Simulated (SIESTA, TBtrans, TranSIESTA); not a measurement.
**Transport through BN in line between two Al chains (relaxed at zero bias, lead layers held)**

Aim: the current through BN in line between two Al chains (relaxed at zero bias, lead layers held) as the bias grows, with the potential solved under bias. The current runs along the third cell vector; the first and last atoms are layers of the leads.

Method: PBEsol, numerical atomic orbitals (DZP), PseudoDojo norm-conserving files converted to PSML; Green functions with half-infinite leads, in the first sound run; inputs show where later runs differ, in SIESTA 5.4.2, TranSIESTA 5.4.2 and TBtrans 5.4.2.

## Step 1: Set-up

The cell holds 14 atoms: 12 Al, 1 B and 1 N. Its edges and angles: a = 9.000 Å, b = 9.000 Å, c = 31.348 Å, α = 90.0°, β = 90.0°, γ = 90.0°. Regions: left electrode layer, 4 atoms (4 Al); scattering region, 6 atoms (4 Al, 1 B and 1 N); right electrode layer, 4 atoms (4 Al). Vacuum lies along a and b. The structure's axis is c.

## Step 2: Relaxation with the leads held

The cell was put together by a script, and a conductance hangs on how the channel binds, so the channel relaxes first, in a cell of fixed length. The input lists the atoms that are held; the electrode layers are among them, since they must match the electrode run.

RELAX.fdf

```
SystemLabel RELAX
NumberOfAtoms 14
NumberOfSpecies 3
%block ChemicalSpeciesLabel
  1 13 Al
  2 5 B
  3 7 N
%endblock ChemicalSpeciesLabel
LatticeConstant 1.0 Ang
%block LatticeVectors
  9.000000 0.000000 0.000000
  0.000000 9.000000 0.000000
  0.000000 0.000000 31.347600
%endblock LatticeVectors
AtomicCoordinatesFormat Ang
%block AtomicCoordinatesAndAtomicSpecies
  4.500000 4.500000 1.200000 1
  4.500000 4.500000 3.600000 1
  4.500000 4.500000 6.000000 1
  4.500000 4.500000 8.400000 1
  4.500000 4.500000 10.800000 1
  4.500000 4.500000 13.200000 1
  4.500000 4.500000 15.136300 2
  4.500000 4.500000 16.416300 3
  4.500000 4.500000 18.147600 1
  4.500000 4.500000 20.547600 1
  4.500000 4.500000 22.947600 1
  4.500000 4.500000 25.347600 1
  4.500000 4.500000 27.747600 1
  4.500000 4.500000 30.147600 1
%endblock AtomicCoordinatesAndAtomicSpecies
XC.Functional GGA
XC.Authors PBEsol
PAO.BasisSize DZP
PAO.EnergyShift 0.01 Ry
PAO.SplitNorm 0.15
Mesh.Cutoff 300 Ry
ElectronicTemperature 800 K
Spin non-polarized
MaxSCFIterations 100
SCF.MustConverge false
SCF.DM.Tolerance 0.0002
SCF.H.Tolerance 0.002 eV
SCF.Mixer.Method Pulay
SCF.Mixer.Weight 0.1
SCF.Mixer.History 10
WriteMullikenPop 1
%block kgrid.MonkhorstPack
  1 0 0 0.0
  0 1 0 0.0
  0 0 3 0.0
%endblock kgrid.MonkhorstPack
MD.TypeOfRun Broyden
MD.Steps 40
MD.MaxForceTol 0.05 eV/Ang
MD.MaxDispl 0.15 Ang
Geometry.Must.Converge false
WriteForces true
WriteMDXmol true
%block Geometry.Constraints
  atom [1 -- 4]
  atom [11 -- 14]
%endblock Geometry.Constraints
```

Launch:

```console
> OMP_NUM_THREADS=1 mpirun -n 4 siesta RELAX.fdf > relax.out
```

Output:

```text
[set-up: chosen lines alone; mixer, timer, moment and ruler lines and repeats of a warning are left out throughout]
                           *  WELCOME TO SIESTA  *
reinit: Reading from file RELAX.fdf
reinit: System Label: RELAX
%block PAO.Basis                 # Define Basis set
# WARNING: This information might be incomplete!
Al                    2                    # Species label, number of l-shells
 n=3   0   2                         # n, l, Nzeta
   6.130      4.453
   1.000      1.000
 n=3   1   2 P   1                   # n, l, Nzeta, Polarization, NzetaPol
   7.921      5.848
   1.000      1.000
B                     2                    # Species label, number of l-shells
 n=2   0   2                         # n, l, Nzeta
   5.254      3.677
   1.000      1.000
 n=2   1   2 P   1                   # n, l, Nzeta, Polarization, NzetaPol
   6.368      4.462
   1.000      1.000
N                     2                    # Species label, number of l-shells
 n=2   0   2                         # n, l, Nzeta
   3.944      2.622
   1.000      1.000
 n=2   1   2 P   1                   # n, l, Nzeta, Polarization, NzetaPol
   4.772      3.157
   1.000      1.000
%endblock PAO.Basis
siesta: System type = chain
initatomlists: Number of atoms, orbitals, and projectors:     14   182   232
redata: Spin configuration                          = none
redata: Mesh Cutoff                                 =   300.0000 Ry
redata: Max. number of SCF Iter                     =      100
Total number of electrons:    44.000000
siesta: k-grid: Number of k-points = 2
  [ 1 -- 4 ]
  [ 11 -- 14 ]
                        Begin Broyden opt. move =      0
Attempting to read DM from file... Failed...
InitMesh: MESH = 96 x 96 x 360 = 3317760
InitMesh: Mesh cutoff (required, used) =   300.000   314.456 Ry
[...]
iscf     Eharris(eV)        E_KS(eV)     FreeEng(eV)     dDmax    Ef(eV) dHmax(eV)
   scf:    1    -1063.104796    -1079.486455    -1079.775151  1.747065 -3.984593 18.189500
   scf:    2    -1029.547732    -1070.669030    -1070.881200  0.279536 -3.939317 15.451221
   scf:    3    -1057.412557    -1082.283160    -1082.555980  0.189139 -3.926303 10.205386
   scf:    4    -1087.065625    -1087.307940    -1087.587760  0.082276 -3.919064  5.309699
   scf:    5    -1088.540866    -1088.442707    -1088.732974  0.039870 -3.906737  3.731473
   scf:    6    -1088.222351    -1088.559980    -1088.851235  0.028205 -3.889237  1.536935
   scf:    7    -1088.744026    -1088.770658    -1089.060915  0.016498 -3.886126  1.290506
   scf:    8    -1088.850020    -1088.822045    -1089.108738  0.006449 -3.881058  0.664510
   scf:    9    -1088.853732    -1088.846860    -1089.131048  0.009125 -3.871501  0.374737
   scf:   10    -1088.849894    -1088.854942    -1089.141513  0.008674 -3.869316  0.162959
   scf:   11    -1088.859425    -1088.858676    -1089.143915  0.002708 -3.870500  0.094850
   scf:   12    -1088.858237    -1088.859238    -1089.145433  0.003107 -3.874334  0.071678
[... 62 or more further cycles, with the geometry moves between them ...]
   scf:    2     -806.009382     -996.840575     -996.921311  0.274577 -4.195869 30.944856
   scf:    3    -1100.665471    -1088.380597    -1088.657228  0.195914 -3.897320  3.024645
   scf:    4    -1089.005292    -1088.950794    -1089.232973  0.049236 -3.900154  0.178857
   scf:    5    -1088.949218    -1088.953425    -1089.236150  0.003685 -3.900598  0.123985
   scf:    6    -1088.953373    -1088.954289    -1089.237199  0.001378 -3.900737  0.055139
   scf:    7    -1088.954031    -1088.954324    -1089.237457  0.000773 -3.900963  0.025653
   scf:    8    -1088.953530    -1088.954052    -1089.237315  0.001044 -3.901328  0.051313
   scf:    9    -1088.952990    -1088.954034    -1089.237146  0.002016 -3.901337  0.075033
   scf:   10    -1088.954394    -1088.954259    -1089.237418  0.000617 -3.901395  0.036616
   scf:   11    -1088.954248    -1088.954300    -1089.237505  0.000633 -3.901523  0.002418
   scf:   12    -1088.954307    -1088.954306    -1089.237502  0.000145 -3.901554  0.007037
   scf:   13    -1088.954286    -1088.954298    -1089.237505  0.000120 -3.901672  0.000315
SCF Convergence by DM+H criterion
max |DM_out - DM_in|         :     0.0001198297
max |H_out - H_in|      (eV) :     0.0003150240
SCF cycle converged after 13 iterations
[...]
siesta: E_KS(eV) =            -1088.9543
[...]
Max    0.035876    constrained
[...]
outcoor: Relaxed atomic coordinates (Ang):
[...]
siesta: Final energy (eV):
siesta:  Band Struct. =    -344.701878
siesta:       Kinetic =     482.044907
siesta:       Hartree =     875.050362
siesta:         Edftu =       0.000000
siesta:       Eso     =       0.000000
siesta:    Ext. field =       0.000000
siesta:         Exch. =    -379.926407
siesta:         Corr. =     -51.012484
siesta:     Bulk bias =       0.000000
siesta:   Exch.-corr. =    -430.938891
siesta:  Ion-electron =   -2141.177940
siesta:       Ion-ion =     126.067264
siesta:       Ekinion =       0.000000
siesta: D3 dispersion =       0.000000
siesta:         Total =   -1088.954298
siesta:         Fermi =      -3.901672
siesta: Atomic forces (eV/Ang):
siesta:      1    0.000000    0.000000   -0.008320
siesta:      2   -0.000000    0.000000   -0.038590
siesta:      3    0.000000   -0.000000    0.005873
siesta:      4    0.000000    0.000000   -0.060465
siesta:      5   -0.000000   -0.000000    0.024757
siesta:      6   -0.000000   -0.000000    0.031151
siesta:      7    0.000000    0.000000    0.027776
siesta:      8    0.000000    0.000000    0.035876
siesta:      9   -0.000000    0.000000    0.032425
siesta:     10    0.000000    0.000000    0.009287
siesta:     11   -0.000000   -0.000000   -0.007065
siesta:     12    0.000000    0.000000   -0.097265
siesta:     13   -0.000000   -0.000000    0.039256
siesta:     14   -0.000000   -0.000000    0.002858
siesta: ----------------------------------------
siesta:    Tot    0.000000    0.000000   -0.002446
[...]
WARNING: BASIS_ENTHALPY and BASIS_HARRIS_ENTHALPY files are deprecated. They will be removed in future releases.
[...]
Mulliken Atomic Populations:
Atom #   charge [q] valence [e]  Species
     1    -0.001944    3.001944  Al
     2     0.000471    2.999529  Al
     3     0.007949    2.992051  Al
     4    -0.009655    3.009655  Al
     5    -0.055292    3.055292  Al
     6    -0.125830    3.125830  Al
     7    -0.116673    3.116673  B
     8     0.247035    4.752965  N
     9     0.163287    2.836713  Al
    10    -0.091423    3.091423  Al
    11    -0.027039    3.027039  Al
    12     0.008882    2.991118  Al
    13     0.002881    2.997119  Al
    14    -0.002650    3.002650  Al
--------------------
 Total    -0.000000
[...]
Job completed
Job completed
```

Elapsed: 95 s, on 4 MPI ranks of Arm Neoverse V2, shared host; peak memory 1.4 GiB.

Step by step:

```
step  energy less that of the first step (eV)
   1                                   0.0000
   2                                  -0.0531
   3                                  -0.0633
   4                                  -0.0814
   5                                  -0.0897
```

The atoms that moved most (Å):

```
atom     dx     dy      dz  length
 Al6  0.000  0.000  -0.073   0.073
 Al9  0.000  0.000   0.047   0.047
Al10  0.000  0.000   0.038   0.038
  N8  0.000  0.000   0.032   0.032
 Al5  0.000  0.000  -0.032   0.032
  B7  0.000  0.000   0.013   0.013
```

The relaxed structure:

```xyz
14
Lattice="9.0000 0.0000 0.0000 0.0000 9.0000 0.0000 0.0000 0.0000 31.3476" Properties=species:S:1:pos:R:3
Al    4.5000    4.5000    1.2000
Al    4.5000    4.5000    3.6000
Al    4.5000    4.5000    6.0000
Al    4.5000    4.5000    8.4000
Al    4.5000    4.5000   10.7682
Al    4.5000    4.5000   13.1273
B     4.5000    4.5000   15.1496
N     4.5000    4.5000   16.4485
Al    4.5000    4.5000   18.1950
Al    4.5000    4.5000   20.5854
Al    4.5000    4.5000   22.9476
Al    4.5000    4.5000   25.3476
Al    4.5000    4.5000   27.7476
Al    4.5000    4.5000   30.1476
```

This step gave:

```
free energy                            : -1089.2375 eV
Fermi energy                           : -3.902 eV
orbitals                               : 182
largest force component on a free atom : 0.03588 eV/Å
geometry steps                         : 6
```

The path lists 5 of the run's 6 geometries; the energy of the last one is missing from the table. From the first geometry to the last the energy changes by -0.0935 eV.

## Step 3: The electrode

This step: PBEsol, numerical atomic orbitals (DZP), PseudoDojo norm-conserving files converted to PSML; periodic bulk run (SIESTA 5.4.2).

System of this step: principal layer of the lead. The cell holds 4 atoms: 4 Al. Cell: a = 9.000 Å, b = 9.000 Å, c = 9.600 Å, α = 90.0°, β = 90.0°, γ = 90.0°. Vacuum lies along a and b. The structure's axis is c.

The half-infinite leads enter through self-energies, which come from the Hamiltonian of one bulk principal layer. This run also gives the lead's Fermi level, to which the junction is matched.

ELEC.fdf

```
SystemLabel ELEC
NumberOfAtoms 4
NumberOfSpecies 3
%block ChemicalSpeciesLabel
  1 13 Al
  2 5 B
  3 7 N
%endblock ChemicalSpeciesLabel
LatticeConstant 1.0 Ang
%block LatticeVectors
  9.000000 0.000000 0.000000
  0.000000 9.000000 0.000000
  0.000000 0.000000 9.600000
%endblock LatticeVectors
AtomicCoordinatesFormat Ang
%block AtomicCoordinatesAndAtomicSpecies
  4.500000 4.500000 1.200000 1
  4.500000 4.500000 3.600000 1
  4.500000 4.500000 6.000000 1
  4.500000 4.500000 8.400000 1
%endblock AtomicCoordinatesAndAtomicSpecies
XC.Functional GGA
XC.Authors PBEsol
PAO.BasisSize DZP
PAO.EnergyShift 0.01 Ry
PAO.SplitNorm 0.15
Mesh.Cutoff 300 Ry
ElectronicTemperature 300 K
Spin non-polarized
MaxSCFIterations 200
SCF.MustConverge true
SCF.DM.Tolerance 0.0001
SCF.H.Tolerance 0.001 eV
SCF.Mixer.Method Pulay
SCF.Mixer.Weight 0.1
SCF.Mixer.History 10
WriteMullikenPop 1
%block kgrid.MonkhorstPack
  1 0 0 0.0
  0 1 0 0.0
  0 0 32 0.0
%endblock kgrid.MonkhorstPack
Diag.ParallelOverK true
TS.HS.Save true
TS.DE.Save true
```

Launch:

```console
> OMP_NUM_THREADS=1 mpirun -n 4 siesta ELEC.fdf > main.lead.out
```

Output:

```text
[set-up: chosen lines alone; mixer, timer, moment and ruler lines and repeats of a warning are left out throughout]
                           *  WELCOME TO SIESTA  *
reinit: Reading from file ELEC.fdf
reinit: System Label: ELEC
%block PAO.Basis                 # Define Basis set
# WARNING: This information might be incomplete!
Al                    2                    # Species label, number of l-shells
 n=3   0   2                         # n, l, Nzeta
   6.130      4.453
   1.000      1.000
 n=3   1   2 P   1                   # n, l, Nzeta, Polarization, NzetaPol
   7.921      5.848
   1.000      1.000
B                     2                    # Species label, number of l-shells
 n=2   0   2                         # n, l, Nzeta
   5.254      3.677
   1.000      1.000
 n=2   1   2 P   1                   # n, l, Nzeta, Polarization, NzetaPol
   6.368      4.462
   1.000      1.000
N                     2                    # Species label, number of l-shells
 n=2   0   2                         # n, l, Nzeta
   3.944      2.622
   1.000      1.000
 n=2   1   2 P   1                   # n, l, Nzeta, Polarization, NzetaPol
   4.772      3.157
   1.000      1.000
%endblock PAO.Basis
siesta: System type = chain
initatomlists: Number of atoms, orbitals, and projectors:      4    52    72
redata: Spin configuration                          = none
redata: Mesh Cutoff                                 =   300.0000 Ry
redata: Max. number of SCF Iter                     =      200
Total number of electrons:    12.000000
siesta: k-grid: Number of k-points = 17
Attempting to read DM from file... Failed...
InitMesh: MESH = 96 x 96 x 108 = 995328
InitMesh: Mesh cutoff (required, used) =   300.000   314.456 Ry
[...]
iscf     Eharris(eV)        E_KS(eV)     FreeEng(eV)     dDmax    Ef(eV) dHmax(eV)
   scf:    1     -242.785911     -242.940160     -242.951945  1.603677 -3.970571  0.490060
   scf:    2     -242.956371     -242.948341     -242.960122  0.003293 -3.956877  0.415243
   scf:    3     -242.991697     -242.972224     -242.983980  0.017442 -3.889407  0.032986
   scf:    4     -242.973774     -242.973054     -242.984808  0.002217 -3.934403  0.015434
   scf:    5     -242.973060     -242.973062     -242.984814  0.001118 -3.924358  0.009513
   scf:    6     -242.973071     -242.973067     -242.984820  0.000464 -3.927892  0.000079
mix: Pulay -- inversion failed, > SVD [rank/size] 3 / 5
   scf:    7     -242.973067     -242.973067     -242.984820  0.000004 -3.927869  0.000001
SCF Convergence by DM+H criterion
max |DM_out - DM_in|         :     0.0000039200
max |H_out - H_in|      (eV) :     0.0000011963
SCF cycle converged after 7 iterations
[...]
siesta: E_KS(eV) =             -242.9731
[...]
Max    0.000000    constrained
[...]
siesta: Final energy (eV):
siesta:  Band Struct. =     -83.073909
siesta:       Kinetic =      80.162164
siesta:       Hartree =     146.757393
siesta:         Edftu =       0.000000
siesta:       Eso     =       0.000000
siesta:    Ext. field =       0.000000
siesta:         Exch. =     -92.245278
siesta:         Corr. =     -13.737371
siesta:     Bulk bias =       0.000000
siesta:   Exch.-corr. =    -105.982649
siesta:  Ion-electron =    -354.167574
siesta:       Ion-ion =      -9.742400
siesta:       Ekinion =       0.000000
siesta: D3 dispersion =       0.000000
siesta:         Total =    -242.973067
siesta:         Fermi =      -3.927869
[...]
WARNING: BASIS_ENTHALPY and BASIS_HARRIS_ENTHALPY files are deprecated. They will be removed in future releases.
[...]
Mulliken Atomic Populations:
Atom #   charge [q] valence [e]  Species
     1    -0.000000    3.000000  Al
     2    -0.000000    3.000000  Al
     3     0.000000    3.000000  Al
     4     0.000000    3.000000  Al
--------------------
 Total    -0.000000
[...]
Job completed
Job completed
```

Wall time 4.2 s (4 MPI ranks); peak memory 0.85 GiB.

This step gave:

* free energy: -242.9848 eV
* Fermi energy: -3.928 eV
* orbitals: 52
* largest coupling past the next principal layer: 0 eV

SIESTA lists orbital radii in bohr. The longest on the lead's atoms, 7.92 bohr, is 4.19 Å, so two such orbitals overlap up to 8.38 Å; the nearest atoms of layers two apart are 12.00 Å apart. The projectors of the pseudopotentials let the Hamiltonian reach a little farther than the overlap.

The open system couples each principal layer to its neighbours alone. The stored Hamiltonian has no element past the next layer.

(Continued in part 2 of 5.)

[Logs are printed without paths, hosts, clocks, repeated set-up lines and the standing remarks that a program may print on its own settings, such as how far it seeks lower states.]

[Hosts, paths, dates, database ids (printed as entryN), source tags and the programs' standing remarks are cut or masked in the printed files.]

[The hand estimate by Mott's formula is printed only where it lies within 25 % of the full integral.]
